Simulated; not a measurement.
# Stack of 2H-WS2 under honeycomb AlN, upper layer turned by 180° in a perpendicular field

What dipole does a perpendicular field induce in the stack of 2H-WS2 under honeycomb AlN, upper layer turned by 180°, and does the gap follow? A positive field points along +c.

Program: an electronic-structure code. Level of theory: plane-wave DFT, PBE-D3(BJ), built-in PAW. Results are calculated unless marked as measured.

## Step 1: The structure

The cell holds 5 atoms: 2 S, 1 W, 1 N and 1 Al. Cell: a = 3.155 Å, b = 3.155 Å, c = 44.176 Å, α = 90.0°, β = 90.0°, γ = 120.0°. Regions: layer 1: 2H-WS2, 3 atoms (2 S and 1 W); layer 2: honeycomb AlN, 2 atoms (1 N and 1 Al). Vacuum lies along c.

Structure file:

```cif
data_structure
_symmetry_space_group_name_H-M 'P 1'
_symmetry_Int_Tables_number 1
_cell_length_a 3.1550
_cell_length_b 3.1550
_cell_length_c 44.1756
_cell_angle_alpha 90.000
_cell_angle_beta 90.000
_cell_angle_gamma 120.000
_cell_volume 380.81
loop_
_atom_site_label
_atom_site_type_symbol
_atom_site_fract_x
_atom_site_fract_y
_atom_site_fract_z
_atom_site_occupancy
S1 S 0.33333 0.66667 0.42557 1
W2 W 0.00000 0.00000 0.46491 1
S3 S 0.33333 0.66667 0.50425 1
N4 N 0.66667 0.33333 0.57443 1
Al5 Al 0.00000 0.00000 0.57443 1
```

## Step 2: Relaxation

The starting cell is a guess, so the in-plane lattice and the atoms are relaxed first, with the slab cut off from its images along the normal.

Contents of input.yaml:

```yaml
crystal:
  lattice:
    - [3.155, 0.0, 0.0]
    - [-1.5775, 2.7323101489, 0.0]
    - [0.0, 0.0, 44.1756202307]
  atoms:
    - { symbol: S, position: [0.3333333333, 0.6666666667, 0.425574104] }
    - { symbol: W, position: [0.0, 0.0, 0.4649127733] }
    - { symbol: S, position: [0.3333333333, 0.6666666667, 0.5042514427] }
    - { symbol: "N", position: [0.6666666667, 0.3333333333, 0.574425896] }
    - { symbol: Al, position: [0.0, 0.0, 0.574425896] }
  periodic: [true, true, false]
kpoints:
  mp_grid: { grid: [12, 12, 1] }
hamiltonian:
  xc: pbe
  dispersion: d3bj
scf:
  occupations: { method: fermi_dirac, width: 0.05 }
  convergence: { dr2_threshold: 1.0e-09 }
relax:
  f_tol: 0.004
  max_steps: 90
  cell: {}
output:
  write_potential: true
  write_density: true
  volumetric_format: npy
```

Run with:

```
dft run input.yaml --threads 2 --pin off --max-ram 3072MiB --backend cpu --events-out ev --progress --plain --runs-dir out
```

Numbers of over 12 decimals in the logs are rounded to 6 here.

The program printed:

```text
Warning: relax.cell: scf.convergence.dr2_threshold = 1e-9 eV is looser than the 1.81982835821e-10 eV advised for a relaxation that steers and ends on the stress (1e-10 eV for each atom of the cell: 5, times the square of relax.cell.stress_2d_tol = 0.05 N/m over 16.6 Å (the atoms' height at the walk's start and 5 Å past either face), 3.016e-2 GPa, over a crystal's default 0.05). What an SCF threshold leaves in a stress goes as its square root, and in the free energy as the threshold itself, and one threshold admits the most on a small cell: [figures from the program's tests cut] Set scf.convergence.dr2_threshold to 1.81982835821e-10 eV or tighter. [rest of the remark cut]
Engine: dft, x86_64-unknown-linux-gnu
Pseudopotentials: kind: paw
Pseudopotential: S, paw, valence charge 6, recommended cutoff 420 eV (normal), S.paw
Pseudopotential: W, paw, valence charge 14, recommended cutoff 420 eV (normal), W.paw
Pseudopotential: N, paw, valence charge 5, recommended cutoff 420 eV (normal), N.paw
Pseudopotential: Al, paw, valence charge 3, recommended cutoff 420 eV (normal), Al.paw
Functional definition: PBE
  parameter kappa = 0.804
  parameter beta = 0.066725
  exchange = pbe_x(kappa = kappa, mu = beta*pi^2/3)
  correlation = pbe_c(beta = beta)
Crystal: 5 atoms, lattice volume = 380.813 Å³
Basis set: ecut = 420 eV, 7371 PW (Γ), exchange–correlation on 48×48×600 points (8 copies of the dense FFT grid, shifted against one another)
Bands: 22, of which v1, the nominal top of the filled ones, is band 17 counted from 1 (16 counted from 0)
Symmetry: 6 space group operations
Space group: P3m1 (ITA 156), of the structure as read, at distance tolerance 7.2e-5 Å
k-points: 19 of 144 (time reversal used)
Non-local potential: S, projectors of the file, l = 0: 2, l = 1: 2, l = 2: 2
Non-local potential: W, projectors of the file, l = 0: 3, l = 1: 2, l = 2: 2, l = 3: 1
Non-local potential: N, projectors of the file, l = 0: 2, l = 1: 2, l = 2: 1
Non-local potential: Al, projectors of the file, l = 0: 2, l = 1: 2, l = 2: 1
PAW form: soft (Blöchl's): semilocal exchange-correlation on the pseudo side does not see the compensation charge
PAW one-centre angular grid: S, 110 points (default); XC on 64 Gauss nodes
PAW one-centre angular grid: W, 590 points (default); XC on 64 Gauss nodes
PAW one-centre angular grid: N, 110 points (default); XC on 64 Gauss nodes
PAW one-centre angular grid: Al, 110 points (default); XC on 64 Gauss nodes
Initial density: superposition of atomic densities (neutral atoms: chi_scale 0, normalization atom), corrected by the library's trained network
Initial wavefunctions: pseudopotential atomic-orbital guess
Functional: x = pbe(κ = 0.804, μ = 0.219515), c = pbe(β = 0.066725)
SCF iter   1: F=—  HF=-13115.549959 eV  |F-HF|=—  |Δ(HF+E_count)|=         —  Δρ=2.46e-3  dr2=5.91e-2  ethr=1.77e-3  ⟨swp⟩=15.1  Hψ=3831  notcnv=0
preconditioner: auto → Resta (q_TF=auto, 1.824 Å⁻¹)  ε∞=2.3  [insulator: Δε(μ)=1.382 eV  Ē_g=8.419 eV  σ=0.050 eV  W_gap=1.00  n_scr=24 (ndim 8)  ℏωp=9.7 eV  f_vac=0.756  D(μ)=0.00/eV (n_scr^D=0)  ε∞_Penn≈2.3  vacuum switching on, ρ_ref=5.1e-3 e/Å³]
SCF iter   2: F=—  HF=-13115.563150 eV  |F-HF|=—  |Δ(HF+E_count)|=   1.32e-2  Δρ=2.15e-3  dr2=1.82e-1  ethr=1.74e-4  ⟨swp⟩=4.6  Hψ=1150  notcnv=0  defer=9
SCF iter   3: F=—  HF=-13115.551263 eV  |F-HF|=—  |Δ(HF+E_count)|=   1.19e-2  Δρ=1.11e-3  dr2=1.45e-2  ethr=1.74e-4  ⟨swp⟩=3.6  Hψ=750  notcnv=0  defer=9
SCF iter   4: F=—  HF=-13115.552288 eV  |F-HF|=—  |Δ(HF+E_count)|=   1.03e-3  Δρ=5.35e-4  dr2=2.24e-3  ethr=4.28e-5  ⟨swp⟩=2.0  Hψ=732  notcnv=0  defer=8
SCF iter   5: F=—  HF=-13115.552562 eV  |F-HF|=—  |Δ(HF+E_count)|=   2.74e-4  Δρ=2.33e-4  dr2=5.43e-4  ethr=6.58e-6  ⟨swp⟩=3.2  Hψ=840  notcnv=0  defer=8
SCF iter   6: F=—  HF=-13115.552572 eV  |F-HF|=—  |Δ(HF+E_count)|=   9.74e-6  Δρ=7.52e-5  dr2=1.75e-5  ethr=1.60e-6  ⟨swp⟩=2.5  Hψ=687  notcnv=0  defer=8
SCF iter   7: F=—  HF=-13115.552458 eV  |F-HF|=—  |Δ(HF+E_count)|=   1.14e-4  Δρ=2.58e-5  dr2=3.35e-6  ethr=5.13e-8  ⟨swp⟩=3.3  Hψ=948  notcnv=0  defer=8
SCF iter   8: F=—  HF=-13115.552322 eV  |F-HF|=—  |Δ(HF+E_count)|=   1.36e-4  Δρ=6.50e-6  dr2=1.92e-7  ethr=9.84e-9  ⟨swp⟩=2.9  Hψ=761  notcnv=0  defer=8
SCF iter   9: F=—  HF=-13115.552323 eV  |F-HF|=—  |Δ(HF+E_count)|=   2.63e-7  Δρ=2.65e-6  dr2=3.41e-8  ethr=5.66e-10  ⟨swp⟩=3.3  Hψ=888  notcnv=0  defer=8
SCF iter  10: F=—  HF=-13115.552323 eV  |F-HF|=—  |Δ(HF+E_count)|=   1.64e-8  Δρ=6.96e-7  dr2=2.73e-9  ethr=1.00e-10  ⟨swp⟩=2.8  Hψ=857  notcnv=0  defer=8
SCF iter  11: F=-13115.552323 eV  HF=-13115.552323 eV  |F-HF|=2.80e-10  |Δ(HF+E_count)|=   7.69e-9  Δρ=1.06e-7  dr2=4.76e-11  ethr=2.94e-12  ⟨swp⟩=12.6  Hψ=3605  notcnv=0
SCF 1 converged in 11 iterations: F = -13115.552323 eV  dr2 = 4.76e-11
  greatest PAW one-centre occupation: 1.000 electrons in one spin orbital (limit 2), on the W atom at site 1 (counted from 0), in its partial waves of l = 0
relax step   1: F+E_penalty+E_count = -13115.55232274 eV  Δ(F+E_penalty+E_count) = +0.000e0 eV  max|allowed force component| = 2.574e0 eV/Å  Δτ_max = 0.0000 Å  P = -7.048 N/m  Ω = 380.813 Å³  fix = [c, alpha, beta]  reactions: c -0.000 N/m  (11 SCF iters, accepted)
Crystal: 5 atoms, lattice volume = 379.062 Å³
Basis set: ecut = 420 eV, 7359 PW (Γ), exchange–correlation on 48×48×600 points (8 copies of the dense FFT grid, shifted against one another)
Initial density: handed on by an earlier stage of this run
Initial wavefunctions: those handed on with the density
iter 1 solved again at ethr=6.50e-4 eV; its pass at ethr=3.10e-3 eV (dr2=2.21e-1 eV) is discarded
SCF iter   1: F=—  HF=-13116.024392 eV  |F-HF|=—  |Δ(HF+E_count)|=         —  Δρ=6.36e-3  dr2=2.53e-1  ethr=6.50e-4  ⟨swp⟩=2.0  Hψ=4078  notcnv=0
eigensolver tolerance schedule calibrated: the retry pair's looser diagonalisation under-reported the residual by θ = 0.13 (0.19/decade); ethr = c·dr2/N_el runs at the constant in force after the calibration composes with the one it found (an armed cap, an earlier calibration), c = 2.8e-2
preconditioner: auto → Resta (q_TF=auto, 1.825 Å⁻¹)  ε∞=2.2  [insulator: Δε(μ)=1.617 eV  Ē_g=8.999 eV  σ=0.050 eV  W_gap=1.00  n_scr=24 (ndim 8)  ℏωp=9.7 eV  f_vac=0.763  D(μ)=0.00/eV (n_scr^D=0)  ε∞_Penn≈2.2  vacuum switching on, ρ_ref=5.9e-3 e/Å³]
SCF iter   2: F=—  HF=-13115.994928 eV  |F-HF|=—  |Δ(HF+E_count)|=   2.95e-2  Δρ=3.71e-3  dr2=1.34e-1  ethr=2.09e-4  ⟨swp⟩=4.4  Hψ=1111  notcnv=0
SCF iter   3: F=—  HF=-13115.973475 eV  |F-HF|=—  |Δ(HF+E_count)|=   2.15e-2  Δρ=1.93e-3  dr2=1.41e-2  ethr=1.11e-4  ⟨swp⟩=3.9  Hψ=1085  notcnv=0  defer=6
[...]
SCF iter   9: F=—  HF=-13116.000088 eV  |F-HF|=—  |Δ(HF+E_count)|=   7.37e-8  Δρ=1.48e-5  dr2=6.97e-7  ethr=4.60e-8  ⟨swp⟩=3.3  Hψ=756  notcnv=0  defer=10
SCF iter  10: F=—  HF=-13115.999948 eV  |F-HF|=—  |Δ(HF+E_count)|=   1.40e-4  Δρ=3.36e-6  dr2=1.13e-7  ethr=2.05e-9  ⟨swp⟩=3.5  Hψ=992  notcnv=0  defer=10
SCF iter  11: F=—  HF=-13115.999948 eV  |F-HF|=—  |Δ(HF+E_count)|=   4.40e-9  Δρ=7.27e-7  dr2=1.04e-8  ethr=3.31e-10  ⟨swp⟩=2.9  Hψ=826  notcnv=0  defer=10
SCF iter  12: F=-13115.999948 eV  HF=-13115.999948 eV  |F-HF|=3.78e-10  |Δ(HF+E_count)|=  6.00e-11  Δρ=1.85e-7  dr2=5.59e-10  ethr=2.94e-12  ⟨swp⟩=11.6  Hψ=4162  notcnv=0
SCF 3 converged in 12 iterations: F = -13115.999948 eV  dr2 = 5.59e-10
relax step   3: F+E_penalty+E_count = -13115.99994835 eV  Δ(F+E_penalty+E_count) = -2.952e-2 eV  max|allowed force component| = 2.134e-1 eV/Å  Δτ_max = 0.1947 Å  P = -0.479 N/m  Ω = 377.551 Å³  energy of the carried Pulay correction = +6.208e-4 eV  fix = [c, alpha, beta]  reactions: c -0.000 N/m  (12 SCF iters, accepted)
[...]
relax step   4: F+E_penalty+E_count = -13116.00229799 eV  Δ(F+E_penalty+E_count) = -2.350e-3 eV  max|allowed force component| = 1.342e-1 eV/Å  Δτ_max = 0.1517 Å  P = -0.627 N/m  Ω = 377.506 Å³  energy of the carried Pulay correction = +6.295e-4 eV  fix = [c, alpha, beta]  reactions: c -0.000 N/m  (12 SCF iters, accepted)
[...]
relax step   5: F+E_penalty+E_count = -13116.00578262 eV  Δ(F+E_penalty+E_count) = -3.485e-3 eV  max|allowed force component| = 5.409e-2 eV/Å  Δτ_max = 0.0598 Å  P = -0.116 N/m  Ω = 377.358 Å³  energy of the carried Pulay correction = +6.579e-4 eV  fix = [c, alpha, beta]  reactions: c -0.000 N/m  (11 SCF iters, accepted)
[...]
relax step   6: F+E_penalty+E_count = -13116.00612754 eV  Δ(F+E_penalty+E_count) = -3.449e-4 eV  max|allowed force component| = 2.000e-3 eV/Å  Δτ_max = 0.0082 Å  P = -0.025 N/m  Ω = 377.001 Å³  energy of the carried Pulay correction = +7.261e-4 eV  fix = [c, alpha, beta]  reactions: c -0.000 N/m  (9 SCF iters, accepted)
[...]
relax step   7: F+E_penalty+E_count = -13116.00614482 eV  Δ(F+E_penalty+E_count) = -1.728e-5 eV  max|allowed force component| = 9.251e-4 eV/Å  Δτ_max = 0.0043 Å  P = +0.003 N/m  Ω = 376.961 Å³  energy of the carried Pulay correction = +7.337e-4 eV  fix = [c, alpha, beta]  reactions: c +0.000 N/m  (9 SCF iters, accepted)
Initial wavefunctions: pseudopotential atomic-orbital guess (no wavefunctions were taken with the density)
iter 1 solved again at ethr=1.79e-7 eV; its pass at ethr=3.10e-3 eV (dr2=6.08e-5 eV) is discarded
SCF iter   1: F=—  HF=-13116.005681 eV  |F-HF|=—  |Δ(HF+E_count)|=         —  Δρ=1.56e-5  dr2=1.29e-7  ethr=1.79e-7  ⟨swp⟩=6.3  Hψ=6058  notcnv=0
preconditioner: auto → Resta (q_TF=auto, 1.827 Å⁻¹)  ε∞=2.2  [insulator: Δε(μ)=1.824 eV  Ē_g=8.962 eV  σ=0.050 eV  W_gap=1.00  n_scr=24 (ndim 8)  ℏωp=9.8 eV  f_vac=0.765  D(μ)=0.00/eV (n_scr^D=0)  ε∞_Penn≈2.2  vacuum switching on, ρ_ref=5.8e-3 e/Å³]
SCF iter   2: F=—  HF=-13116.005429 eV  |F-HF|=—  |Δ(HF+E_count)|=   2.52e-4  Δρ=7.90e-6  dr2=4.09e-8  ethr=3.78e-10  ⟨swp⟩=4.7  Hψ=1297  notcnv=0
SCF iter   3: F=—  HF=-13116.005429 eV  |F-HF|=—  |Δ(HF+E_count)|=   1.02e-7  Δρ=3.10e-6  dr2=3.74e-8  ethr=1.20e-10  ⟨swp⟩=3.3  Hψ=811  notcnv=0
SCF iter   4: F=—  HF=-13116.005429 eV  |F-HF|=—  |Δ(HF+E_count)|=   1.48e-8  Δρ=1.18e-6  dr2=4.49e-8  ethr=1.10e-10  ⟨swp⟩=2.6  Hψ=633  notcnv=0
SCF iter   5: F=—  HF=-13116.005429 eV  |F-HF|=—  |Δ(HF+E_count)|=   3.30e-9  Δρ=4.27e-7  dr2=4.07e-9  ethr=1.10e-10  ⟨swp⟩=1.7  Hψ=457  notcnv=0
SCF iter   6: F=-13116.005429 eV  HF=-13116.005429 eV  |F-HF|=1.11e-10  |Δ(HF+E_count)|=  2.33e-10  Δρ=2.27e-7  dr2=1.62e-10  ethr=2.94e-12  ⟨swp⟩=14.2  Hψ=4205  notcnv=0
SCF 8 converged in 6 iterations: F = -13116.005429 eV  dr2 = 1.62e-10
relax step   8: F+E_penalty+E_count = -13116.00542879 eV  Δ(F+E_penalty+E_count) = +7.160e-4 eV  max|allowed force component| = 9.699e-4 eV/Å  Δτ_max = 0.0000 Å  P = -0.011 N/m  Ω = 376.961 Å³  fix = [c, alpha, beta]  reactions: c -0.000 N/m  stress off target by 1.05e-2 N/m on what of the cell is left free  SCF on the basis re-selected at this cell (its energy is not comparable with the rows above)  (6 SCF iters)
basis re-selected at this cell: Δ(F+E_penalty+E_count) = +7.160e-4 eV, ΔP = -0.014 N/m vs the last step (what re-selecting the basis moved, of the pressure what is left beyond the Pulay correction that the steps carried, after the strain that the cell walked since its last selection, with what the two solves' SCF thresholds leave and, on support functions, any second-order correction that the steps lacked; it is no m [...]
WARN: The output density's exchange-correlation potential varies sharply where the density is thin. Do not read a vacuum level from v_tot or v_xc, or from such a field of the output density. On a cell that repeats whose density bears no net charge and no dipole along the vacuum's axis use v_es (v_loc + v_h of the components); under efield.dipole_correction with no amplitude use v_es + v_field, which holds any externa [...]
SCF converged after 6 iterations
Free energy (F): -13116.005429 eV
Harris-Foulkes:  -13116.005429 eV  (|F-HF|=1.11e-10)
Internal energy: -13116.005429 eV  (E = F + TS)
E sigma→0 (E₀):  -13116.005429 eV
Fermi energy:    -4.540923 eV
--- Per-component energies (eV) ---
  E_band       = -702.553545
  E_kinetic    = 823.012100
  E_local      = -105950.742895  (includes V_loc(G=0)·N_el)
  E_nonlocal   = 113.294767
  E_hartree    = 52495.709129
  E_xc         = -562.712909
  E_vxc        = -521.186634  (∫ρ·V_xc dr)
  E_paw        = -10358.290345  (= ΣΔE_a)
  E_vpaw       = -158.350362  (= ΣTr[D̂ρ^β])
  E_aug_tail   = 0.000033  (compensation charges beyond the density's cutoff)
  E_ewald      = 50325.116244
  E_disp       = -1.391553  (pairwise vdW)
  E_smearing   = -0.000000  (= −TS)
  E_closure    = 0.000000  (closes the sum)
  Σ components = -13116.005429   (vs F -13116.005429, Δ=0.00e0)
--- Forces (eV/Å), atoms counted from 1 ---
  atom   1  S      0.00000000     0.00000000    -0.00096929
  atom   2  W      0.00000000     0.00000000     0.00000639
  atom   3  S      0.00000000     0.00000000     0.00062657
  atom   4  N      0.00000000    -0.00000000     0.00018281
  atom   5  Al     0.00000000     0.00000000     0.00015663
  max |Σ_I F_I| component: 3.10e-6 eV/Å
--- 2D stress c σ (N/m, compression-positive) ---
       -0.010529       0.000000      -0.000000
        0.000000      -0.010529      -0.000000
       -0.000000      -0.000000      -0.000000
  P = ½ c Tr σ = -0.0105 N/m
--- Band table (eV; the first three rows and the last of 19) ---
  k-point 0: bands = [... 13 lower, -7.1126, -6.2528, -6.2528, -5.6886, -2.6282, -2.6282, -2.5221, -2.5221, ... 1 higher]
  k-point 1: bands = [... 13 lower, -6.8436, -6.6052, -6.3086, -5.7151, -2.8624, -2.7324, -2.6313, -2.4064, ... 1 higher]
  k-point 2: bands = [... 13 lower, -7.4728, -6.7241, -6.4554, -5.9641, -3.2883, -2.8538, -2.7255, -1.9143, ... 1 higher]
  k-point 18: bands = [... 13 lower, -8.9187, -8.0768, -5.7602, -5.4263, -3.5862, -2.3374, -1.5635, -0.3292, ... 1 higher]
  the weakly bound empty levels are not read free of the cell's end (no_gap_told)
--- Relaxed structure (7 steps of the walk, 7 accepted, 1 SCFs on fresh bases) ---
  F+E_penalty+E_count = -13116.00542879 eV   max|allowed force component| = 9.699e-4 eV/Å   (the final SCF, on the basis selected at the relaxed cell)
  cell:  # Å, volume = 376.9612 Å³
    - [3.139003, 0.0, 0]
    - [-1.569501, 2.718456, 0]
    - [0, 0, 44.1756202307]
  atoms:
    - { symbol: S, position: [0.333333, 0.666667, 0.430823] }
    - { symbol: W, position: [-8.564935751535885e-17, 1.554312234387977e-17, 0.466678] }
    - { symbol: S, position: [0.333333, 0.666667, 0.502486] }
    - { symbol: N, position: [0.666667, 0.333333, 0.572020] }
    - { symbol: Al, position: [-9.392031922424033e-17, 1.5543122343879793e-17, 0.571583] }
```

Wall time 3.9 min (2 threads of Intel Xeon at 2.50GHz (Skylake/Cascade Lake), shared host); peak memory 0.65 GiB; 6.5 min of CPU time.

The steps of the relaxation:

```tsv
step	energy less that of the first step (eV)	largest force component (eV/Å)	volume (Å³)
1	0.0000	2.5735	380.81
2	-0.4181	0.7629	379.06
3	-0.4476	0.2134	377.55
4	-0.4500	0.1342	377.51
5	-0.4535	0.0541	377.36
6	-0.4538	0.0020	377.00
7	-0.4538	0.0009	376.96
8*	-0.4531	0.0010	376.96
```

Relaxation steps marked * repeat the geometry before them on a plane-wave basis chosen anew for their cell, so energy and pressure can jump there.

The run keeps the 6 symmetry operations that it works with, so distortions that break them were not tested.

```tsv
cell as run	before	after	change
a (Å)	3.155	3.139	-0.5 %
b (Å)	3.155	3.139	-0.5 %
```

The atoms that moved most (Å, along periodic axes as changes of fractional coordinates times the final cell, across vacuum about the mean position):

```tsv
atom	dx	dy	dz	length
S1	0.000	0.000	0.232	0.232
Al5	0.000	0.000	-0.126	0.126
N4	0.000	0.000	-0.106	0.106
S3	0.000	0.000	-0.078	0.078
W2	0.000	0.000	0.078	0.078
```

Final coordinates:

```xyz
5
Lattice="3.1390 0.0000 0.0000 -1.5695 2.7185 0.0000 0.0000 0.0000 44.1756" Properties=species:S:1:pos:R:3
S     0.0000    1.8123   19.0319
W     0.0000    0.0000   20.6158
S     0.0000    1.8123   22.1976
N     1.5695    0.9062   25.2693
Al    0.0000    0.0000   25.2500
```

The lattice constant a goes from 3.155 to 3.139 Å.

(Continued in part 2 of 2.)

[Logs are printed without paths, hosts, clocks, repeated set-up lines and the standing remarks that a program may print on its own settings, such as how far it seeks lower states.]

[Hosts, paths, dates, database ids (printed as entryN), source tags and the programs' standing remarks are cut or masked in the printed files.]

[Maps of the electrostatic potential energy from the program leave out the sawtooth potential of an applied field or a dipole correction, so their vacuum need not be flat; planar profiles and work functions include it.]
